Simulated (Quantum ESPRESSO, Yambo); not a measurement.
# A GW chain in Yambo: CdI2 (1T monolayer), part 2 of 3

How does a plane-wave GW calculation on CdI2 (1T monolayer) run from the first input to the gap?

Quantum ESPRESSO 7.5 and Yambo 5.3.0; PBE and many-body steps on it, plane waves. Known limits of the many-body steps: not at the basis limit; no spin-orbit coupling.

So far. Step 3 (Ground state): The gap is indirect, with the least direct gap 0.16 eV higher.

## (4) Bands along the symmetry lines

Level of this step: DFT, PBE, plane waves, norm-conserving pseudopotentials (Quantum ESPRESSO).

Levels along a band path, at the cheap level, show where the edges lie and whether the meshes to come will hold them.

File pw.in:

```
&control
  calculation = 'bands'
  prefix = 'x'
  outdir = 'o'
  pseudo_dir = 'pseudo'
/
&system
  ibrav = 0
  nat = 3
  ntyp = 2
  ecutwfc = 94.0
  nbnd = 41
  force_symmorphic = .true.
/
&electrons
  conv_thr = 1e-9
  electron_maxstep = 80
  diago_full_acc = .true.
  diago_thr_init = 5e-6
/
ATOMIC_SPECIES
  Cd 112.41 Cd.upf
  I 126.9 I.upf
CELL_PARAMETERS angstrom
  4.3346860282 -0.0000000000 0.0000000000
  -2.1673430141 3.7539482179 0.0000000000
  0.0000000000 0.0000000000 16.0000000000
ATOMIC_POSITIONS crystal
  Cd 0.0000000000 0.0000000000 0.5000000000
  I 0.3333333333 0.6666666667 0.6074886550
  I 0.6666666667 0.3333333333 0.3925113450
K_POINTS crystal
  25
  0.00000000 0.00000000 0.00000000 1
  0.06250000 0.00000000 0.00000000 1
  0.12500000 0.00000000 0.00000000 1
  0.18750000 0.00000000 0.00000000 1
  0.25000000 0.00000000 0.00000000 1
  0.31250000 0.00000000 0.00000000 1
  0.37500000 0.00000000 0.00000000 1
  0.43750000 0.00000000 0.00000000 1
  0.50000000 0.00000000 0.00000000 1
  0.47916667 0.04166667 0.00000000 1
  0.45833333 0.08333333 0.00000000 1
  0.43750000 0.12500000 0.00000000 1
  0.41666666 0.16666666 0.00000000 1
  0.39583333 0.20833333 0.00000000 1
  0.37500000 0.25000000 0.00000000 1
  0.35416666 0.29166666 0.00000000 1
  0.33333333 0.33333333 0.00000000 1
  0.29166666 0.29166666 0.00000000 1
  0.25000000 0.25000000 0.00000000 1
  0.20833333 0.20833333 0.00000000 1
  0.16666666 0.16666666 0.00000000 1
  0.12500000 0.12500000 0.00000000 1
  0.08333333 0.08333333 0.00000000 1
  0.04166667 0.04166667 0.00000000 1
  0.00000000 0.00000000 0.00000000 1
```

The run is started by

```bash
> OMP_NUM_THREADS=1 mpirun -n 8 pw.x -nk 8 -in pw.in > pw.out
```

What it wrote:

```text
[banner, memory and clock lines left out]
Program PWSCF v.7.5 starts

     Atomic positions and unit cell read from directory:
     o/x.save/

     Message from routine setup:
     using ibrav=0 with symmetry is DISCOURAGED, use correct ibrav instead

     G-vector sticks info

     bravais-lattice index     =            0
     lattice parameter (alat)  =       8.1914  a.u.
     unit-cell volume          =    1756.9626 (a.u.)^3
     number of atoms/cell      =            3
     number of atomic types    =            2
     number of electrons       =        70.00
     number of Kohn-Sham states=           41
     kinetic-energy cutoff     =      94.0000  Ry
     charge density cutoff     =     376.0000  Ry
     Exchange-correlation= PBE
                           (   1   4   3   4   0   0   0)

     celldm(1)=   8.191369  celldm(2)=   0.000000  celldm(3)=   0.000000
     celldm(4)=   0.000000  celldm(5)=   0.000000  celldm(6)=   0.000000

     crystal axes: (cart. coord. in units of alat)
               a(1) = (   1.000000  -0.000000   0.000000 )
               a(2) = (  -0.500000   0.866025   0.000000 )
               a(3) = (   0.000000   0.000000   3.691155 )

     reciprocal axes: (cart. coord. in units 2 pi/alat)
               b(1) = (  1.000000  0.577350 -0.000000 )
               b(2) = (  0.000000  1.154701 -0.000000 )
               b(3) = ( -0.000000 -0.000000  0.270918 )
     Pseudo is Norm-conserving + core correction, Zval = 20.0
     Generated using ONCVPSP code by D. R. Hamann
     Using radial grid of 1368 points,  6 beta functions with:
     Pseudo is Norm-conserving + core correction, Zval = 25.0
     Generated using ONCVPSP code by D. R. Hamann
     Using radial grid of 1188 points,  8 beta functions with:
     Cd               20.00   112.41000     Cd( 1.00)
     I                25.00   126.90000     I ( 1.00)

     12 Sym. Ops., with inversion, found

   Cartesian axes

     site n.     atom                  positions (alat units)
         1        Cd     tau(   1) = (   0.0000000   0.0000000   1.8455777  )
         2        I      tau(   2) = (  -0.0000000   0.5773503   2.2423351  )
         3        I      tau(   3) = (   0.5000000   0.2886751   1.4488204  )

     number of k points=    25
                       cart. coord. in units 2pi/alat
        k(    1) = (   0.0000000   0.0000000   0.0000000), wk =   0.0800000
        k(    2) = (   0.0625000   0.0360844   0.0000000), wk =   0.0800000
        k(    3) = (   0.1250000   0.0721688   0.0000000), wk =   0.0800000
[...]
[... 13 further rows ...]
        k(   24) = (   0.0416667   0.0721688   0.0000000), wk =   0.0800000
        k(   25) = (   0.0000000   0.0000000   0.0000000), wk =   0.0800000

     Dense  grid:   216241 G-vectors     FFT dimensions: (  54,  54, 192)

     The potential is recalculated from file :
     o/x.save/charge-density

     Starting wfcs are   36 randomized atomic wfcs +    5 random wfcs

     Band Structure Calculation

     End of band structure calculation

          k = 0.0000 0.0000 0.0000 ( 27105 PWs)   bands (ev):

  -174.8546-174.8546-121.8271-121.8271-121.8271-121.8271-121.8073-121.8073
  -102.3076 -63.3707 -63.3707 -63.3685 -44.5334 -44.5334 -44.5332 -44.5332
   -44.5165 -44.5165 -44.5155 -44.5155 -44.5109 -44.5102 -12.6184 -12.1607
    -8.3196  -8.3196  -8.2095  -8.1484  -8.1484  -3.9625  -1.5850  -1.1620
[...]
5.3804

          k = 0.0625 0.0361 0.0000 ( 27072 PWs)   bands (ev):

  -174.8546-174.8546-121.8271-121.8271-121.8271-121.8271-121.8073-121.8073
[...]
5.4429

          k = 0.1250 0.0722 0.0000 ( 27084 PWs)   bands (ev):

  -174.8546-174.8546-121.8271-121.8271-121.8271-121.8271-121.8073-121.8073
[...]
5.6083

[...]
k = 0.0417 0.0722 0.0000 ( 27075 PWs)   bands (ev):

  -174.8546-174.8546-121.8271-121.8271-121.8271-121.8271-121.8073-121.8073
[...]
5.4719

          k = 0.0000 0.0000 0.0000 ( 27105 PWs)   bands (ev):

  -174.8546-174.8546-121.8271-121.8271-121.8271-121.8271-121.8073-121.8073
[...]
-8.3196  -8.3196  -8.2095  -8.1484  -8.1484  -3.9625  -1.5850  -1.1620
    -1.1620  -0.9163  -0.9163   1.8709   3.6299   5.0712   5.3079   5.3804
     5.3804

     XML data file, pseudopotentials, collected wavefunctions
```

Run time: 21 s. Hardware: 8 MPI ranks of Arm Neoverse V2, shared host; peak memory 1.8 GiB; 2.7 min of CPU time.

Numbers from this step:

| Property | Result |
| --- | --- |
| gap | 2.488 eV |
| k of the valence top | 0.125, 0, 0 |
| k of the conduction bottom | 0.5, 0, 0 |
| least direct gap | 2.656 eV |

The gap is 2.488 eV, −0.045 eV from the run before at this level.

The electronic bands at the labelled points (eV, zero at the top of the highest filled band):

```
  point  band 32  band 33  band 34  band 35  band 36  band 37  band 38  band 39
      Γ    -0.26    -0.26    -0.01    -0.01     2.77     4.53     5.97     6.21
halfway    -1.04    -0.82    -0.49    -0.05     3.17     5.19     6.28     6.48
      M    -1.33    -1.23    -0.37    -0.17     2.49     5.18     6.44     6.47
halfway    -1.71    -1.41    -0.48    -0.36     2.88     5.88     6.39     6.74
      K    -2.11    -1.80    -0.49    -0.49     3.10     6.23     6.23     7.58
halfway    -1.52    -0.76    -0.49    -0.28     3.27     5.84     5.88     6.48
      Γ    -0.26    -0.26    -0.01    -0.01     2.77     4.53     5.97     6.21
```

## (5) Empty states on the mesh, 6×6×1 mesh, 120 bands

The sums over transitions need many empty states on a uniform mesh; this step solves for them.

File pw.in:

```
&control
  calculation = 'nscf'
  prefix = 'x'
  outdir = 'o'
  pseudo_dir = 'pseudo'
/
&system
  ibrav = 0
  nat = 3
  ntyp = 2
  ecutwfc = 94.0
  nbnd = 120
  force_symmorphic = .true.
/
&electrons
  conv_thr = 1e-9
  electron_maxstep = 80
  diago_full_acc = .true.
  diago_thr_init = 5e-6
/
ATOMIC_SPECIES
  Cd 112.41 Cd.upf
  I 126.9 I.upf
CELL_PARAMETERS angstrom
  4.3346860282 -0.0000000000 0.0000000000
  -2.1673430141 3.7539482179 0.0000000000
  0.0000000000 0.0000000000 16.0000000000
ATOMIC_POSITIONS crystal
  Cd 0.0000000000 0.0000000000 0.5000000000
  I 0.3333333333 0.6666666667 0.6074886550
  I 0.6666666667 0.3333333333 0.3925113450
K_POINTS automatic
  6 6 1 0 0 0
```

The run is started by

```bash
> OMP_NUM_THREADS=1 mpirun -n 8 pw.x -nk 4 -in pw.in > pw.out
```

What it wrote:

```text
[banner, memory and clock lines left out]
Program PWSCF v.7.5 starts

     Atomic positions and unit cell read from directory:
     o/x.save/

     Message from routine setup:
     using ibrav=0 with symmetry is DISCOURAGED, use correct ibrav instead

     bravais-lattice index     =            0
     lattice parameter (alat)  =       8.1914  a.u.
     unit-cell volume          =    1756.9626 (a.u.)^3
     number of atoms/cell      =            3
     number of atomic types    =            2
     number of electrons       =        70.00
     number of Kohn-Sham states=          120
     kinetic-energy cutoff     =      94.0000  Ry
     charge density cutoff     =     376.0000  Ry
     Exchange-correlation= PBE
                           (   1   4   3   4   0   0   0)

     celldm(1)=   8.191369  celldm(2)=   0.000000  celldm(3)=   0.000000
     celldm(4)=   0.000000  celldm(5)=   0.000000  celldm(6)=   0.000000

     crystal axes: (cart. coord. in units of alat)
               a(1) = (   1.000000  -0.000000   0.000000 )
               a(2) = (  -0.500000   0.866025   0.000000 )
               a(3) = (   0.000000   0.000000   3.691155 )

     reciprocal axes: (cart. coord. in units 2 pi/alat)
               b(1) = (  1.000000  0.577350 -0.000000 )
               b(2) = (  0.000000  1.154701 -0.000000 )
               b(3) = ( -0.000000 -0.000000  0.270918 )
     Pseudo is Norm-conserving + core correction, Zval = 20.0
     Generated using ONCVPSP code by D. R. Hamann
     Using radial grid of 1368 points,  6 beta functions with:
     Pseudo is Norm-conserving + core correction, Zval = 25.0
     Generated using ONCVPSP code by D. R. Hamann
     Using radial grid of 1188 points,  8 beta functions with:
     Cd               20.00   112.41000     Cd( 1.00)
     I                25.00   126.90000     I ( 1.00)

     12 Sym. Ops., with inversion, found

   Cartesian axes

     site n.     atom                  positions (alat units)
         1        Cd     tau(   1) = (   0.0000000   0.0000000   1.8455777  )
         2        I      tau(   2) = (  -0.0000000   0.5773503   2.2423351  )
         3        I      tau(   3) = (   0.5000000   0.2886751   1.4488204  )

     number of k points=     7
                       cart. coord. in units 2pi/alat
        k(    1) = (   0.0000000   0.0000000   0.0000000), wk =   0.0555556
        k(    2) = (   0.0000000   0.1924501   0.0000000), wk =   0.3333333
        k(    3) = (   0.0000000   0.3849002   0.0000000), wk =   0.3333333
        k(    4) = (   0.0000000  -0.5773503   0.0000000), wk =   0.1666667
        k(    5) = (   0.1666667   0.2886751   0.0000000), wk =   0.3333333
        k(    6) = (   0.1666667   0.4811252   0.0000000), wk =   0.6666667
        k(    7) = (   0.3333333   0.5773503   0.0000000), wk =   0.1111111

     Dense  grid:   216241 G-vectors     FFT dimensions: (  54,  54, 192)

     The potential is recalculated from file :
     o/x.save/charge-density

     Starting wfcs are   36 randomized atomic wfcs +   84 random wfcs

     Band Structure Calculation

     End of band structure calculation

          k = 0.0000 0.0000 0.0000 ( 27105 PWs)   bands (ev):

  -174.8546-174.8546-121.8271-121.8271-121.8271-121.8271-121.8073-121.8073
  -102.3076 -63.3707 -63.3707 -63.3685 -44.5334 -44.5334 -44.5332 -44.5332
   -44.5165 -44.5165 -44.5155 -44.5155 -44.5109 -44.5102 -12.6184 -12.1607
    -8.3196  -8.3196  -8.2095  -8.1484  -8.1484  -3.9625  -1.5850  -1.1620
[...]
[... 3 further rows ...]
[...]
k = 0.0000 0.1925 0.0000 ( 27080 PWs)   bands (ev):

  -174.8546-174.8546-121.8271-121.8271-121.8271-121.8271-121.8073-121.8073
[...]
[... 3 further rows ...]
[...]
k = 0.0000 0.3849 0.0000 ( 27036 PWs)   bands (ev):

  -174.8546-174.8546-121.8271-121.8271-121.8271-121.8271-121.8073-121.8073
[...]
[... 3 further rows ...]
    24.6649  24.9976  24.9990  25.2905  25.3206  25.4562  25.5257  26.0146
    26.4122  26.6314  26.9013  27.1015  27.4460  27.5083  27.6833  27.8085

          k = 0.0000-0.5774 0.0000 ( 26990 PWs)   bands (ev):

     [... further k-points ...]

     highest occupied, lowest unoccupied level (ev):    -0.9129    1.5851

     XML data file, pseudopotentials, collected wavefunctions
```

It took 45 s on 8 MPI ranks; peak memory 1.7 GiB; 5.9 min of CPU time.

This step gave:

* gap: 2.498 eV
* k of the valence top: 0, 0.1667, 0
* k of the conduction bottom: 0, -0.5, 0
* least direct gap: 2.656 eV
* k points computed: 7
* lowest point of the top converged band, above the valence top: 28.34 eV

On this mesh the gap is 2.498 eV.

## (6) Conversion and set-up

This step: Yambo 5.3.0; conversion and set-up on PBE, plane waves, norm-conserving pseudopotentials.

The states are converted to the many-body program's format and the q mesh is built.

The run is started by

```bash
> (cd o/x.save; p2y > p2y.log; mv SAVE ../..); yambo > setup.log
```

What it wrote:

```text
 Yambo, version 5.3.0

 [02] CORE Variables Setup
 =========================

  [02.01] Unit cells
  ==================

  Cell kind             :  HCP
  Atoms in the cell     :  Cd  I
  number of Cd atoms    :  1
  number of I  atoms    :  2

  List of atomic masses
  Mass of Cd    :  112.4100
  Mass of I     :  126.9000

  List of atomic coordinates    : [cc]
  Cd1       :   0.00000   0.00000  15.11781  order 1
  I1       : -0.40957E-09   4.7293       18.368      order 2
  I2       :   4.09568   2.36464  11.86782  order 3

  Alat factors          :   8.19137   7.09393  30.23562 [a.u.]
  Direct lattice volume :   1756.96    [a.u.]
  Direct lattice vectors:  A[ 1 ]  A[ 2 ]  A[ 3 ]
   A[ 1 ]:  1.000000 -0.000000  0.000000  [iru]
   8.191369 -0.000000  0.000000  [cc]
   A[ 2 ]: -0.500000  1.000000  0.000000  [iru]
  -4.095685  7.093934  0.000000  [cc]
   A[ 3 ]:  0.000000  0.000000  1.000000  [iru]
    0.00000   0.00000  30.23562  [cc]

  Recip. lattice volume :  0.141181 [a.u.]
  Recip. lattice vectors:  B[ 1 ]  B[ 2 ]  B[ 3 ]
   B[ 1 ]:  1.000000  0.500000  0.000000  [iku]
   0.767049  0.442856 -0.000000  [cc]
   B[ 2 ]:  0.000000  1.000000  0.000000  [iku]
   0.000000  0.885712 -0.000000  [cc]
   B[ 3 ]:  0.000000  0.000000  1.000000  [iku]
  -0.000000 -0.000000  0.207807  [cc]

  [02.02] Symmetries
  ==================

  Inversion symmetry    : yes
  Spatial inversion     : yes
  Inversion index       :   7
  K-space Time-reversal : no
  Magnetic symmetries   : no
  Group table correct   : yes
  Symmetries units      :  [cc]

   [S  1]:   1.0000       0.0000       0.0000      0.23804E-16   1.0000       0.0000       0.0000       0.0000       1.0000
   [S  2]:   1.0000       0.0000       0.0000      0.23804E-16  -1.0000       0.0000       0.0000       0.0000      -1.0000
   [S  3]: -0.500000  0.866025  0.000000 -0.866025 -0.500000  0.000000  0.000000  0.000000  1.000000
[...]
[S 11]:  0.500000  0.866025  0.000000  0.866025 -0.500000  0.000000  0.000000  0.000000  1.000000
   [S 12]:  0.500000 -0.866025  0.000000 -0.866025 -0.500000  0.000000  0.000000  0.000000  1.000000

  [02.03] Reciprocal space
  ========================

  nG shells         :   9244
  nG charge         :  216241
  nG WFs            :  31121
  nC WFs            :  27105
  G-vecs. in first 80 shells:  [ Number ]
     1    3    5    7    9   15   27   39   41
    53   65   67   79   81   93   99  111  123
   135  137  149  161  167  179  191  203  205
[...]
809   821   827   839   851   863   865   877
  ...
  Shell energy in first 80 shells:  [ mHa ]
[...]
3530.19      3551.78      3616.56      3649.04      3724.52      3728.17      3789.36      3803.71      3875.66
    4041.28      4069.99      4127.59      4181.60      4232.02      4285.97      4307.50      4494.65      4588.20
[...]
K/Q-points units:
  rlu = crystal or reduced units; cc = cartesian coordinates; iku = interal k-units

  K [1]          [rlu]:  0.000000  0.000000  0.000000
         WF components:  27105
  K [2]          [rlu]:  0.000000  0.166667  0.000000
         WF components:  27080
  K [3]          [rlu]:  0.000000  0.333333  0.000000
         WF components:  27036
  K [4]          [rlu]:  0.000000 -0.500000  0.000000
         WF components:  26990
  K [5]          [rlu]:  0.166667  0.166667  0.000000
         WF components:  27043
  K [6]          [rlu]:  0.166667  0.333333  0.000000
         WF components:  27020
  K [7]          [rlu]:  0.333333  0.333333  0.000000
         WF components:  26964

  [02.05] Energies & Occupations
  ==============================

  [X] === General ===
  [X] Electronic Temperature                        :  0.000000  0.000000 [eV K]
  [X] Bosonic    Temperature                        :  0.000000  0.000000 [eV K]
  [X] Finite Temperature mode                       : no
  [X] El. density                                   :  0.26886E+24 [cm-3]
  [X] Fermi Level                                   : -0.912877 [eV]

  [X] === Gaps and Widths ===
  [X] Conduction Band Min                           :  2.498020 [eV]
  [X] Valence Band Max                              :  0.000000 [eV]
  [X] Filled Bands                                  :   35
  [X] Empty Bands                                   :   36  120
  [X] Direct Gap                                    :  2.655910 [eV]
  [X] Direct Gap localized at k                     :   4
  [X] Indirect Gap                                  :  2.498020 [eV]
  [X] Indirect Gap between kpts                     :   2   4
  [X] Last valence band width                       :  0.475742 [eV]
  [X] 1st conduction band width                     :  0.787031 [eV]

  E @ K [1]:  [eV]
  -173.9417 -173.9417 -120.9142 -120.9142 -120.9142 -120.9142 -120.8944 -120.8944
[...]
occ @ K [1]
[...]
E @ K [2]:  [eV]
[...]
occ @ K [2]
[...]
E @ K [3]:  [eV]
[...]
occ @ K [3]
[...]
E @ K [4]:  [eV]
[...]
occ @ K [4]
[...]
E @ K [5]:  [eV]
[...]
occ @ K [5]
[...]
E @ K [6]:  [eV]
[...]
occ @ K [6]
[...]
E @ K [7]:  [eV]
[...]
occ @ K [7]
[...]
0.000000  0.000000  0.000000  0.000000  0.000000  0.000000  0.000000  0.000000
   0.000000  0.000000  0.000000  0.000000  0.000000  0.000000  0.000000  0.000000

 [03] Transferred momenta grid and indexing
 ==========================================

 IBZ Q-points                                      :   7
 BZ  Q-points                                      :   36

 K/Q-points units:
 rlu = crystal or reduced units; cc = cartesian coordinates; iku = interal k-units

 Q [1]          [rlu]:  0.000000  0.000000  0.000000
 Q [2]          [rlu]:  0.45810E-17  0.16667       0.0000
 Q [3]          [rlu]:  0.91620E-17  0.33333       0.0000
 Q [4]          [rlu]: -0.13743E-16 -0.50000       0.0000
 Q [5]          [rlu]:  0.166667  0.166667  0.000000
 Q [6]          [rlu]:  0.166667  0.333333  0.000000
 Q [7]          [rlu]:  0.333333  0.333333  0.000000

  [03.01] X indexes
  =================

   [03.01.01] Sigma indexes
   ========================

 [06] Game Over & Game summary
```

(Part 2 of 3 ends here.)

[Paths, hosts, dates, memory and timing lines, banners, echoed tables and standing remarks are left out of the program output.]

[Logs are printed without paths, hosts, clocks, repeated set-up lines and the standing remarks that a program may print on its own settings, such as how far it seeks lower states.]

[Runs of the session that timed out or met a known fault of the program may be left out.]

[Hosts, paths, dates, database ids (printed as entryN), source tags and the programs' standing remarks are cut or masked in the printed files.]
